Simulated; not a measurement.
# Charge trapping in a frame of liquid (Cs,Li)Br from 1000 K (140 atoms), part 2 of 5

Does an extra electron or hole in a frame of liquid (Cs,Li)Br from 1000 K (140 atoms) stay spread out, or do the atoms trap it?

Kohn-Sham DFT, r2SCAN, PAW (set soft_2), plane waves.

The cell: 47 Cs, 23 Li and 70 Br. The network of bonds at the start is that of the classical potential that made the cell. The ion parameters were fitted for water, not for melts. Only the Γ point is sampled, in a cell whose shortest periodic width is 19 Å. No spin–orbit coupling is included.

So far. Step 2 (Single point at the start): The r.m.s. force at the start is 0.46 eV/Å. Step 3 (Relaxation): The relaxation converged after 26 steps, 19.1 eV below its start, with a largest force component of 0.048 eV/Å.

**4. Single point at the relaxed geometry**

The electronic structure is read at the final geometry, in a run of its own.

File input.yaml:

```yaml
crystal:
  lattice:
    - [19.38918, 0.0, 0.0]
    - [0.0, 19.38918, 0.0]
    - [0.0, 0.0, 19.38918]
  atoms:
    - { symbol: Cs, position: [0.68768, 0.95899, 0.82497] }
    - { symbol: Cs, position: [0.61838, 0.12145, 0.61557] }
    - { symbol: Cs, position: [0.43063, 0.77122, 0.38977] }
    - { symbol: Cs, position: [0.04513, 0.37153, 0.67759] }
    - { symbol: Cs, position: [0.02718, 0.0251, 0.39792] }
    - { symbol: Cs, position: [0.29186, 0.28506, 0.67988] }
    [... 128 atom lines left out ...]
    - { symbol: Br, position: [0.73747, 0.11331, 0.75068] }
    - { symbol: Br, position: [0.54247, 0.93481, 0.94275] }
    - { symbol: Br, position: [0.97108, 0.97311, 0.5669] }
    - { symbol: Br, position: [0.81552, 0.73987, 0.14636] }
    - { symbol: Br, position: [0.94324, 0.02927, 0.08273] }
    - { symbol: Br, position: [0.44764, 0.19778, 0.62917] }
kpoints:
  mp_grid: { grid: [1, 1, 1] }
hamiltonian:
  xc: r2scan
scf:
  occupations: { method: fixed }
output:
  forces: true
  stress: true
  populations: intrinsic
  dos:
    method: { smearing: { sigma: 0.1 } }
    de: 0.1
    projected: { site_lists: { Br: [Br], Cs: [Cs], Li: [Li] } }
  eigenvalues: true
  write_density: true
  write_potential: true
  volumetric_format: npy
```

Started as:

```sh
$ dft run input.yaml --threads 5 --pin off --max-ram 81920MiB --backend cuda --events-out ev --progress --plain --runs-dir out
```

Numbers of over 12 decimals in the logs are rounded to 6 here.

What it wrote:

```text
[...]
GPU FFT provider: cuFFT
GPU libraries: cuBLAS 13.8.2, cuFFT 12.4.0, cuSOLVER 12.3.4
Crystal: 140 atoms, lattice volume = 7289.174 Å³
Basis set: ecut = 500 eV, 184739 PW (Γ), exchange–correlation on 576×576×576 points (64 copies of the dense FFT grid, shifted against one another)
Bands: 631, of which v1, the nominal top of the filled ones, is band 491 counted from 1 (490 counted from 0)
Symmetry: 1 space group operations
[...]
k-points: 1
[...]
GPU buffer pool allocated for 2985984 grid points (all kernels)
[...]
SCF iter   1: F=—  HF=-467713.464184 eV  |F-HF|=—  |Δ(HF+E_count)|=         —  Δρ=2.26e-3  dr2=7.28e-1  dr2_τ=1.64e-1  ethr=1.77e-3  ⟨swp⟩=5.0  Hψ=2020  notcnv=0  defer=133
[...]
SCF iter   8: F=-467714.650850 eV  HF=-467714.650850 eV  |F-HF|=1.84e-7  |Δ(HF+E_count)|=   2.13e-6  Δρ=4.99e-7  dr2=4.72e-8  dr2_τ=2.00e-9  ethr=1.02e-11  ⟨swp⟩=29.0  Hψ=7713  notcnv=0
SCF 1 converged in 8 iterations: F = -467714.650850 eV  dr2 = 4.72e-8
[...]
WARN: The input density's exchange-correlation potential varies sharply where the density is thin. Do not read a vacuum level from v_tot or v_xc, or from such a field of the output density. On a cell that repeats whose density bears no net charge and no dipole along the vacuum's axis use v_es (v_loc + v_h of the components); [...]
SCF converged after 8 iterations
Free energy (F): -467714.650850 eV
[...]
Internal energy: -467714.650850 eV  (E = F + TS)
E sigma→0 (E₀):  -467714.650850 eV
Fermi energy:    -0.410044 eV
[...]
--- Forces (eV/Å), atoms counted from 1 ---
  atom   1  Cs     0.00510921     0.00332737     0.00140969
  atom   2  Cs     0.00264802    -0.00178691    -0.00254835
  atom   3  Cs    -0.00203663     0.00954418     0.00798431
  atom   4  Cs    -0.00065712    -0.00291705    -0.00519363
  atom   5  Cs    -0.00288084     0.00673734    -0.00380794
  atom   6  Cs     0.00567446     0.00443986     0.00286000
  atom   7  Cs     0.00593625     0.00591500    -0.00149554
  atom   8  Cs    -0.00087685    -0.00888626     0.00312369
  atom   9  Cs     0.00006841     0.00644660    -0.00356696
  atom  10  Cs     0.00191314     0.00217948     0.00451562
  atom  11  Cs    -0.00163304    -0.00418026     0.00643284
  atom  12  Cs    -0.00294248     0.00209886    -0.01049479
  atom  13  Cs    -0.00491018    -0.00082538     0.00086492
  atom  14  Cs    -0.00816813    -0.00852957     0.00242337
[...]
atom 139  Br     0.01366003     0.01075564     0.00657199
  atom 140  Br    -0.00043631    -0.00403719     0.01042712
  max |Σ_I F_I| component: 3.47e-4 eV/Å
--- Stress (GPa, compression-positive) ---
       -0.496339       0.010516      -0.022449
        0.010516      -0.605918      -0.029085
       -0.022449      -0.029085      -0.302628
  P = ⅓ Tr σ = -0.4683 GPa (-4.683 kbar)
--- Band table (eV) ---
[...]
--- intrinsic populations: 140 sites ---
  site symbol       q [e]
     0     Cs      8.1903
     1     Cs      8.1678
     2     Cs      8.1941
[...]
139     Br      7.7597
  spilling = -0.000000 (of n_electrons = 982.000000)
```

The job ended after 21 s (1 × NVIDIA H100 80GB HBM3 with 5 threads of AMD EPYC 7R13 (Zen 3), shared host; peak memory 9.4 GiB).

That memory is the host's; the program planned 19.2 GiB on the GPU.

The program notes that the exchange-correlation potential is rough where the density is thin.

Numbers from this run:

- free energy: -467714.6509 eV
- free energy per atom: -3340.8189 eV/atom
- SCF cycles: 8
- pressure: -0.4683 GPa
- r.m.s. force component: 0.00932 eV/Å
- longest force: 0.0679 eV/Å
- Fermi energy: -0.41 eV
- gap (highest filled to lowest empty level): 4.283 eV

Intrinsic-atomic-orbital charges by element and coordination:

```tsv
element	coordination	atoms	mean charge (e)	spread	least	most
Br	all	70	-0.761	0.0318	-0.825	-0.691
Br	4	21	-0.773	0.0318	-0.825	-0.726
Br	5	40	-0.760	0.0312	-0.822	-0.691
Br	6	8	-0.742	0.016	-0.767	-0.726
Br	7	1	-0.712	0	-0.712	-0.712
Cs	all	47	0.815	0.0147	0.791	0.843
Cs	4	7	0.835	0.0083	0.817	0.843
Cs	5	17	0.821	0.0101	0.803	0.838
Cs	6	16	0.806	0.0101	0.791	0.827
Cs	7	7	0.801	0.0054	0.792	0.806
Li	all	23	0.652	0.0225	0.614	0.682
Li	3	11	0.674	0.0071	0.658	0.682
Li	4	12	0.632	0.0098	0.614	0.646
```

Density of states as counts of states in windows of 1 eV (from the Fermi level), total and the larger projections:

```tsv
from (eV)	to (eV)	total	Br p	Cs p
-10	-8	0.0	0.0	0.0
-8	-7	160.0	1.9	157.2
-7	-6	122.0	1.4	119.9
-6	-3	0.0	0.0	0.0
-3	-2	2.4	2.1	0.0
-2	-1	126.2	117.7	0.9
-1	0	289.4	280.6	2.4
0	1	2.0	1.9	0.0
1	4	0.0	0.0	0.0
4	5	9.8	0.3	0.1
```

With fixed occupations the program's Fermi level is the highest filled level; weight inside the gap is the broadening of levels at its edges.

Between -26 and -10 eV lie 234 more states.

The stored curve holds about 936 of the 982 electrons; the rest, give or take the few that broadening carries across the Fermi level, lie in deeper levels below its range.

The levels nearest the highest filled one (over half full), pooled over k-points and spins:

```tsv
level less the highest filled one (eV)	occupation
-0.0851	2
-0.0657	2
-0.0639	2
-0.052	2
-0.0149	2
0	2
4.28	0
4.81	0
4.88	0
4.96	0
5.01	0
5.06	0
```

Valence density in the ac plane at fractional y = 0.282, with atoms of Cs and Li and Br within 0.2 Å of it. It is the smooth field of the valence electrons, not physical close to the nuclei.

Ten steps, logarithmic in the rise over the least value, from '0' (0.0 e/Å³) to '9' (2.6 e/Å³), each cell a mean:
```
00000000146777764100001246877875311234443221
00000000012344321000000135677754211122222111
11100000111221100000001112233323455532100000
33211000123332100000011111111135777775210000
33211000122221100000012234432236777875210000
22112233221110000000012345543223456543211000
01135777753100000000011234332100112345654321
11257866875211111111100111110000013578777642
33246777763212222222221000000000012577777642
53212333321111222222221111233321111245554321
32111110000000011111100124567654211233332100
32234443211000000000000124678764323577764210
43467777642121111000000013455543224678875311
13578778643698421100000000111111012456653223
11346665432365211000000000000000000111111124
23333221100000000000000000000000000000000013
67776420000000000000000000000000000000000001
87577631000000000000000000000000000000000000
67776420000000000000000000001222221000112110
23332100000000000000000000123455543111123321
31000011100000000000000001123456543110112211
31000001111222210000000001112233321100000001
20000000135677753100000001223221110111221100
00000000257866775200000124677653211234443211
```
Columns run along a (16.0 Å, from fractional 0.17 to 1.00 of the cell), rows up along c (19.4 Å). Atoms in or near the plane, at fractional coordinates: Cs at (0.29, 0.68), Cs at (0.41, 0.01), Cs at (0.21, 0.27), Br at (0.27, 0.44), Br at (0.90, 0.66).

Electrostatic potential energy in the ac plane at fractional y = 0.282, with atoms of Cs and Li and Br within 0.2 Å of it. With pseudopotentials it is smooth inside the atoms' cores, unlike the true potential.

Ten even steps from '0' (-25 eV) to '9' (6 eV), each cell a mean:
```
89999999999999999875211257899999997100038999
99999999999999999998888889999999999633479999
99999999999999999999999999999999999999999876
99999999999999999999999999999999999999986200
99999999999999999999999999999999999999986200
99999999999999888899999999999999998999998765
99999999999885322368999999999999999999999999
99999999999861011027899999999999999999999999
99999999999975211268999999998889999999999999
99999988899998888899999999998889999999999999
99999998999999999999999999999999999864589999
99999853478999999999999999999999999720169998
99999731268862113898877899999999999988899998
96446888899840000687302689999999999999999998
60000489999987568998656789999999999999999999
84223799988889999999999999999999999999999999
99999998631125789999999999999999999999999999
99999987301101589999999999999999999999999999
99999998632125789999999999999999999999999999
99999999988888999999999999999999999999988899
99831126999999999999999999999999999999988899
99600004899999999999888899999999999999999999
99986579999999999886322368999999999999999999
99999999999999999861011026899999999754589999
```
Columns run along a (16.0 Å, from fractional 0.00 to 0.83 of the cell; values clipped at the 3rd and 97th percentile), rows up along c (19.4 Å). Atoms in or near the plane, at fractional coordinates: Cs at (0.29, 0.68), Cs at (0.41, 0.01), Cs at (0.21, 0.27), Li at (0.14, 0.49), Br at (0.27, 0.44), Br at (0.05, 0.38), Br at (0.09, 0.11).

Between filled and empty levels lie 4.28 eV (at Γ alone); a semilocal functional tends to put such gaps too low. In a disordered cell it changes from sample to sample and from frame to frame. Mean intrinsic-atomic-orbital charges: Br -0.76, Cs +0.81, Li +0.65 e.

**5. An extra electron, atoms held**

The electron count changes by one with the atoms held: a vertical process, on a uniform background, with spin and a narrow Fermi–Dirac smearing. Its energy against the neutral cell hangs on the program's zero of potential.

File input.yaml:

```yaml
crystal:
  lattice:
    - [19.38918, 0.0, 0.0]
    - [0.0, 19.38918, 0.0]
    - [0.0, 0.0, 19.38918]
  atoms:
    [... the 140 atom lines of step 4 ...]
total_charge: -1
kpoints:
  mp_grid: { grid: [1, 1, 1] }
hamiltonian:
  xc: r2scan
scf:
  occupations: { method: fermi_dirac, width: 0.01 }
  lower_state_search: "off"
output:
  forces: true
  stress: true
  populations: true
  dos:
    method: { smearing: { sigma: 0.1 } }
    de: 0.1
    projected: { site_lists: { Br: [Br], Cs: [Cs], Li: [Li] } }
  eigenvalues: true
  write_density: true
  write_potential: true
  volumetric_format: npy
magnetization:
  spin_polarized: true
  initial_magnetization: 1
```

What it wrote:

```text
[...]
GPU FFT provider: cuFFT
GPU libraries: cuBLAS 13.8.2, cuFFT 12.4.0, cuSOLVER 12.3.4
Crystal: 140 atoms, lattice volume = 7289.174 Å³
Basis set: ecut = 500 eV, 184739 PW (Γ), exchange–correlation on 576×576×576 points (64 copies of the dense FFT grid, shifted against one another)
Bands: 632, of which v1, the nominal top of the filled ones, is band 492 counted from 1 (491 counted from 0)
Symmetry: 1 space group operations
[...]
k-points: 1
[...]
Starting moments: Σ|m| = 1 μB on 140 of 140 sites
[...]
GPU buffer pool allocated for 2985984 grid points (all kernels)
[...]
SCF iter   1: F=-467682.615496 eV  HF=-467735.877512 eV  |F-HF|=5.33e1  |Δ(HF+E_count)|=         —  Δρ=9.46e-3 (↑9.36e-3 ↓9.46e-3)  dr2=7.12e1  dr2_τ=8.86e-2  dr2_m=4.51e-3  M=1.000 μB ∫|m|=1.008 μB  β_m=1.00  ethr=3.10e-3  ⟨swp⟩=8.0  Hψ=6240  notcnv=0  defer=198
[...]
spin=Collinear: Resta preconditioning applied to the charge; magnetization (m = ρ↑ − ρ↓) channel mixes plain (no charge-response kernel on spin).
SCF iter   2: F=-467698.380519 eV  HF=-467722.591171 eV  |F-HF|=2.42e1  |Δ(HF+E_count)|=         —  Δρ=6.15e-3 (↑6.15e-3 ↓6.15e-3)  dr2=3.45e1  dr2_τ=3.83e-2  dr2_m=1.71e-4  M=0.998 μB ∫|m|=1.035 μB  β_m=0.30  ethr=3.10e-3  ⟨swp⟩=3.0  Hψ=2248  notcnv=0  defer=268
[...]
SCF iter   8: F=-467710.826134 eV  HF=-467710.821030 eV  |F-HF|=5.10e-3  |Δ(HF+E_count)|=   1.36e-2  Δρ=8.04e-5 (↑7.88e-5 ↓8.04e-5)  dr2=3.85e-3  dr2_τ=5.22e-5  dr2_m=3.63e-5  M=0.917 μB ∫|m|=0.980 μB  β_m=1.20  ethr=8.99e-7  ⟨swp⟩=4.0  Hψ=1976  notcnv=0  defer=266
[...]
spin-set hold released at iteration 8 (site moments contracting): the magnetisation degrees of freedom join the quasi-Newton model from the next iteration; the mixer history was flushed
SCF iter   9: F=-467710.824703 eV  HF=-467710.821225 eV  |F-HF|=3.48e-3  |Δ(HF+E_count)|=   1.96e-4  Δρ=5.53e-5 (↑5.48e-5 ↓5.53e-5)  dr2=2.63e-3  dr2_τ=1.26e-5  dr2_m=2.61e-6  M=0.910 μB ∫|m|=0.983 μB  β_m=1.20  ethr=3.92e-7  ⟨swp⟩=3.5  Hψ=1958  notcnv=0  defer=266  κ⁻¹=1.0e0(r=1)
[...]
SCF iter  19: F=-467710.829992 eV  HF=-467710.829993 eV  |F-HF|=7.35e-7  |Δ(HF+E_count)|=   3.86e-7  Δρ=2.78e-7 (↑2.78e-7 ↓2.57e-7)  dr2=5.26e-8  dr2_τ=1.52e-10  dr2_m=8.23e-10  M=0.923 μB ∫|m|=1.001 μB  ethr=1.02e-11  ⟨swp⟩=29.0  Hψ=13844  notcnv=0
SCF 1 converged in 19 iterations: F = -467710.829992 eV  dr2 = 5.26e-8
[...]
this state was not tested for a lower state beside it, because the mixer in use, unlike msr1, does not test its closes by its own steps (another_mixer; see scf.mixing.algorithm and scf.lower_state_search)
SCF converged after 19 iterations
Magnetization: 0.9232 μB (491.9616 up, 491.0384 down)
Absolute magnetization: 1.0030 μB (∫|ρ↑−ρ↓|, with the PAW one-centre terms)
[...]
Per-site moments (μB) at R_I (Å): [(0.000289637, 1.426539), (0.000495056, 1.441942), (0.000535319, 1.471410), (0.00104371, 1.441347), (0.000678475, 1.440284), [...]
Free energy (F): -467710.829992 eV
[...]
Internal energy: -467710.826737 eV  (E = F + TS)
E sigma→0 (E₀):  -467710.828365 eV
Entropy (-TS):   -0.003255 eV (-0.023 meV/atom)
Fermi energy:    3.818914 eV
[...]
--- Forces (eV/Å), atoms counted from 1 ---
  atom   1  Cs     0.00804533     0.00991714     0.00489394
  atom   2  Cs    -0.00066264     0.01523948    -0.00548135
  atom   3  Cs    -0.00994990    -0.00121053     0.00250392
  atom   4  Cs     0.01707151     0.00941442     0.02027345
  atom   5  Cs     0.00459500     0.02697693    -0.01871390
  atom   6  Cs    -0.00909356     0.02693150     0.02160095
  atom   7  Cs    -0.00415611    -0.00023508    -0.00759137
  atom   8  Cs     0.01226522     0.00242572     0.00916952
  atom   9  Cs     0.01246927     0.01364411    -0.00384247
  atom  10  Cs     0.01445124    -0.00678090    -0.00774808
  atom  11  Cs    -0.03955885     0.03888245     0.00158265
  atom  12  Cs     0.01564961     0.01775703    -0.00084457
  atom  13  Cs    -0.01643832    -0.02740071    -0.00719142
  atom  14  Cs     0.00075519    -0.00685204     0.00329373
[...]
atom 139  Br    -0.00326458    -0.01189115     0.00766916
  atom 140  Br     0.01345684    -0.02051225     0.00458289
  max |Σ_I F_I| component: 3.58e-4 eV/Å
--- Stress (GPa, compression-positive) ---
       -0.522208       0.011761      -0.021539
        0.011761      -0.624357      -0.026707
       -0.021539      -0.026707      -0.326905
  P = ⅓ Tr σ = -0.4912 GPa (-4.912 kbar)
--- Band table (eV) ---
[...]
--- Löwdin populations: 140 sites ---
  site symbol       q [e]    m [muB]
     0     Cs      8.2057     0.0034
     1     Cs      8.1892     0.0099
     2     Cs      8.2142     0.0044
[...]
139     Br      7.6931     0.0009
  spilling = 0.004255 (of n_electrons = 983.000000)
```

The job ended after 44 s (1 × NVIDIA H100 80GB HBM3 with 5 threads; peak memory 9.8 GiB; 1.7 min of CPU time).

That memory is the host's; the program planned 32.2 GiB on the GPU.

The program notes that the stability of the SCF solution was not settled.

An extra electron, atoms held: the energy stands 3.82 eV above that of the reference, with a moment of 0.92 μB.

The levels nearest the highest filled one (over half full), pooled over k-points and spins:

```tsv
level less the highest filled one (eV)	occupation
-4.26	1
-4.22	1
-4.22	1
0	0.962
0.0644	0.038
0.495	0
0.577	0
0.589	0
```

(Part 2 of 5 ends here.)

[Logs are printed without paths, hosts, clocks, repeated set-up lines and the standing remarks that a program may print on its own settings, such as how far it seeks lower states.]

[Hosts, paths, dates, database ids (printed as entryN), source tags and the programs' standing remarks are cut or masked in the printed files.]
